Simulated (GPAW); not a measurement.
**A GW chain in GPAW: InBi (honeycomb monolayer)**

Aim: the G0W0 gap of InBi (honeycomb monolayer) on LDA, step by step.

Method: LDA and many-body steps on it, plane waves, in GPAW 26.7.0.

Most raw output is cut from this account.

### 1. The structure

The cell holds 2 atoms: 1 In and 1 Bi. Cell: a = 4.691 Å, b = 4.691 Å, c = 11.400 Å, α = 90.0°, β = 90.0°, γ = 120.0°. Vacuum lies along c.

Structure file:

```cif
data_structure
_symmetry_space_group_name_H-M 'P 1'
_symmetry_Int_Tables_number 1
_cell_length_a 4.6909
_cell_length_b 4.6909
_cell_length_c 11.4000
_cell_angle_alpha 90.000
_cell_angle_beta 90.000
_cell_angle_gamma 120.000
_cell_volume 217.24
loop_
_atom_site_label
_atom_site_type_symbol
_atom_site_fract_x
_atom_site_fract_y
_atom_site_fract_z
_atom_site_occupancy
In1 In 0.33333 0.66667 0.48246 1
Bi2 Bi 0.66667 0.33333 0.51754 1
```

The start is a generated structure, not a measured one. Spin-orbit coupling is left out unless a step names it.

### 2. Relaxation

This step: GPAW 26.7.0; DFT, LDA, plane waves, PAW.

A relaxation at this level of theory: leftover forces would pass straight into the levels.

Contents of run.py:

```python
import json
import numpy as np
from gpaw.mpi import world
from ase import Atoms
from ase.constraints import FixSymmetry
from ase.filters import FrechetCellFilter
from ase.optimize import BFGS
from gpaw import GPAW, PW, FermiDirac

atoms = Atoms(['In', 'Bi'],
    cell=[[4.6908899234, 0.0000000000, 0.0000000000],
      [-2.3454449617, 4.0624298400, 0.0000000000],
      [0.0000000000, 0.0000000000, 11.4000000000]],
    scaled_positions=[[0.3333333333, 0.6666666667, 0.4824561404],
      [0.6666666667, 0.3333333333, 0.5175438596]],
    pbc=(True, True, False))
atoms.set_constraint(FixSymmetry(atoms))
atoms.calc = GPAW(mode=PW(550),
    xc='LDA',
    kpts={'size': (6, 6, 1), 'gamma': True},
    occupations=FermiDirac(0.02),
    convergence={'density': 1e-5},
    txt='relax.txt')
steps = []
opt = BFGS(FrechetCellFilter(atoms, mask=[1, 1, 0, 0, 0, 1]), logfile='bfgs.log')
opt.attach(lambda: steps.append([atoms.get_potential_energy(), atoms.cell[:], atoms.positions.copy(), atoms.get_forces()]))
converged = opt.run(fmax=0.03, steps=50)
res = {'converged': bool(converged), 'steps': steps, 'cell': atoms.cell[:], 'frac': atoms.get_scaled_positions()}

if world.rank == 0:
    with open('result.json', 'w') as f:
        json.dump(res, f, default=lambda x: x.tolist())
```

Run with:

```
> mpirun -n 4 gpaw python run.py
```

Run time: 44 s. Hardware: 4 MPI ranks of Arm Neoverse V2, shared host; peak memory 1.1 GiB.

The steps of the relaxation:

| step | energy less that of the first step (eV) | largest force (eV/Å) |
| --- | --- | --- |
| 1 | 0.0000 | 0.5017 |
| 2 | -0.0148 | 0.4801 |
| 3 | -0.0543 | 0.3432 |
| 4 | -0.0615 | 0.2946 |
| 5 | -0.0827 | 0.0868 |
| 6 | -0.0959 | 0.0264 |
| 7 | -0.1231 | 0.0068 |
| 8 | -0.1232 | 0.0442 |
| 9 | -0.1239 | 0.0083 |

The atoms that moved most (Å):

| atom | dx | dy | dz | length |
| --- | --- | --- | --- | --- |
| In1 | 0.000 | 0.000 | -0.207 | 0.207 |
| Bi2 | 0.000 | 0.000 | 0.207 | 0.207 |

Final coordinates:

```
In Bi
1.0
     4.65696    0.00000    0.00000
    -2.32848    4.03304    0.00000
     0.00000    0.00000   11.40000
In Bi
1 1
Direct
  0.33333 0.66667 0.46432
  0.66667 0.33333 0.53571
```

### 3. Ground state

The ground-state density comes first.

Contents of run.py:

```python
import json
import numpy as np
from gpaw.mpi import world
from ase import Atoms
from gpaw import GPAW, PW, FermiDirac

atoms = Atoms(['In', 'Bi'],
    cell=[[4.6569560658, 0.0000000000, 0.0000000000],
      [-2.3284780329, 4.0330422573, 0.0000000000],
      [0.0000000000, 0.0000000000, 11.4000000000]],
    scaled_positions=[[0.3333333333, 0.6666666667, 0.4643201011],
      [0.6666666667, 0.3333333333, 0.5357124563]],
    pbc=(True, True, False))
calc = GPAW(mode=PW(450),
    xc='LDA',
    kpts={'size': (9, 9, 1), 'gamma': True},
    occupations=FermiDirac(0.001),
    nbands=-7,
    convergence={'density': 1e-6, 'bands': -3},
    maxiter=100,
    txt='gs.txt')
atoms.calc = calc
res = {'energy': atoms.get_potential_energy()}
kpts = calc.get_ibz_k_points()
res['kpts'] = kpts
res['eigenvalues'] = [calc.get_eigenvalues(kpt=k) for k in range(len(kpts))]
res['n_electrons'] = calc.get_number_of_electrons()
calc.write('gs.gpw')

if world.rank == 0:
    with open('result.json', 'w') as f:
        json.dump(res, f, default=lambda x: x.tolist())
```

Run with:

```
> mpirun -n 4 gpaw python run.py
```

It took 6.5 s on 4 MPI ranks; peak memory 0.77 GiB.

This step gave:

- total energy: -7.823 eV
- gap: 0.1866 eV
- k of the valence top: 0, 0, 0
- k of the conduction bottom: 0, 0, 0
- least direct gap: 0.1866 eV

The gap is direct, at Γ.

### 4. Empty states on the mesh, 6×6×1 mesh, 357 bands

The sums over transitions need many empty states on a uniform mesh; this step solves for them.

Contents of run.py:

```python
import json
import numpy as np
from gpaw.mpi import world
from gpaw import GPAW

calc = GPAW('gs.gpw').fixed_density(kpts={'size': (6, 6, 1), 'gamma': True},
    parallel={'domain': 1, 'band': 1},
    txt='nscf.txt')
calc.diagonalize_full_hamiltonian(nbands=357)
calc.write('full.gpw', mode='all')
res = {}
kpts = calc.get_ibz_k_points()
res['kpts'] = kpts
res['eigenvalues'] = [calc.get_eigenvalues(kpt=k) for k in range(len(kpts))]
res['n_electrons'] = calc.get_number_of_electrons()

if world.rank == 0:
    with open('result.json', 'w') as f:
        json.dump(res, f, default=lambda x: x.tolist())
```

Run with:

```
> mpirun -n 4 gpaw python run.py
```

Elapsed: 2.4 min, on 4 MPI ranks; peak memory 6.7 GiB.

This step gave:

| Quantity | Value |
| --- | --- |
| gap | 0.1866 eV |
| k of the valence top | 0, 0, 0 |
| k of the conduction bottom | 0, 0, 0 |
| least direct gap | 0.1866 eV |
| k points computed | 7 |
| lowest point of the top converged band, above the valence top | 77.9794 eV |

On this mesh the gap is 0.187 eV.

### 5. Screening and self-energy, 6×6×1 mesh, 161 bands, screening to 48 eV

Now the one-shot GW correction: screening in the RPA, then the self-energy of the levels asked for.

This step: G0W0 on LDA, plane waves, PAW.

Contents of run.py:

```python
import json
import numpy as np
from gpaw.mpi import world
from gpaw.response.g0w0 import G0W0

gw = G0W0('full.gpw',
    filename='gw',
    kpts=[0],
    bands=(12, 16),
    ecut=48,
    nbands=161,
    truncation='2D',
    integrate_gamma='sphere',
    q0_correction=True,
    frequencies={'type': 'nonlinear', 'domega0': 0.15, 'omega2': 15.0},
    eta=0.1,
    nblocksmax=True)
gw.calculate()
res = {mode: {k: v for k, v in r.items() if k != 'sigma_eskwn'}
       for mode, r in gw.all_results.items()}

if world.rank == 0:
    with open('result.json', 'w') as f:
        json.dump(res, f, default=lambda x: x.tolist())
```

Run with:

```
> mpirun -n 4 gpaw python run.py
```

It took 51 s on 4 MPI ranks; peak memory 2 GiB.

This step gave:

* G0W0 gap on the points computed: 0.6320 eV
* least direct G0W0 gap on the computed points: 0.6320 eV
* Z at the valence top: 0.6623
* Z at the conduction bottom: 0.6609
* starting gap on the mesh: 0.1866 eV
* k of the valence top: 0, 0, 0
* k of the conduction bottom: 0, 0, 0

The gap on the mesh goes from 0.19 eV to 0.63 eV, a correction of +0.45 eV.

Limits: finite bands, cutoff and mesh; model gap, bands may invert with spin-orbit coupling; no spin-orbit coupling. v1 is the top filled band, c1 the lowest empty one. Levels before and after the correction, in eV, zero at the valence-band top of each column:

|  | conduction bottom | valence top |
| --- | --- | --- |
| Kohn-Sham | 0.19 | 0.00 |
| G0W0 | 0.63 | 0.00 |

|  | level | energy (eV) |
| --- | --- | --- |
| Kohn-Sham | Γ v2-v1 | 0.000 |
| Kohn-Sham | Γ c1 | 0.187 |
| Kohn-Sham | Γ c2 | 2.575 |
| G0W0 | Γ v2-v1 | 0.000 |
| G0W0 | Γ c1 | 0.632 |
| G0W0 | Γ c2 | 2.664 |

### 6. Where the time went

Times are wall times on 4 MPI ranks of Arm Neoverse V2, shared host, good to a factor of about two.

| step | time | share | memory (GiB) |
| --- | --- | --- | --- |
| relaxation | 44 s | 18 % | 1.1 |
| ground state | 6.5 s | 3 % | 0.77 |
| empty states on the mesh | 2.4 min | 59 % | 6.7 |
| screening and self-energy | 51 s | 21 % | 2.0 |

### 7. Outcome

| Property | Result |
| --- | --- |
| LDA gap | 0.19 eV, direct |
| G0W0 gap on the mesh | 0.63 eV |
| GW settings | 6×6×1 mesh, 161 bands, screening to 48 eV, full frequency, Hilbert transform |
| known limits | not at the basis limit; model gap, bands may invert with spin-orbit coupling; no spin-orbit coupling |

G0W0 moves the gap on the mesh from 0.19 eV to 0.63 eV (+0.45 eV), with Z of 0.66 and 0.66 at the edges. Only 1 of the mesh's irreducible points was corrected, so a valley elsewhere could overtake. The dearest step here is «empty states on the mesh». Bands and cutoff are finite, so the gap is not at the basis limit. The miss can reach some tenths of an eV and take either sign; the mesh is an error of its own. These stock PAW sets were not made for GW. In the G0W0 run levels were corrected at 1 k point alone, so a gap called «on the mesh» is the least over those, and an edge elsewhere would be missed. Where an edge is built on 6p states of lead, bismuth or thallium, scalar-relativistic gaps usually stand too wide, by a few tenths to over one eV. With atoms this heavy and so narrow a gap, spin-orbit coupling can invert the bands. These scalar-relativistic gaps are then model values, not to be set against experiment, and a spin-orbit change taken from DFT can't simply be added.

[Paths, hosts, dates, memory and timing lines, banners, echoed tables and standing remarks are left out of the program output.]

[Logs are printed without paths, hosts, clocks, repeated set-up lines and the standing remarks that a program may print on its own settings, such as how far it seeks lower states.]

[Runs of the session that timed out or met a known fault of the program may be left out.]

[Hosts, paths, dates, database ids (printed as entryN), source tags and the programs' standing remarks are cut or masked in the printed files.]
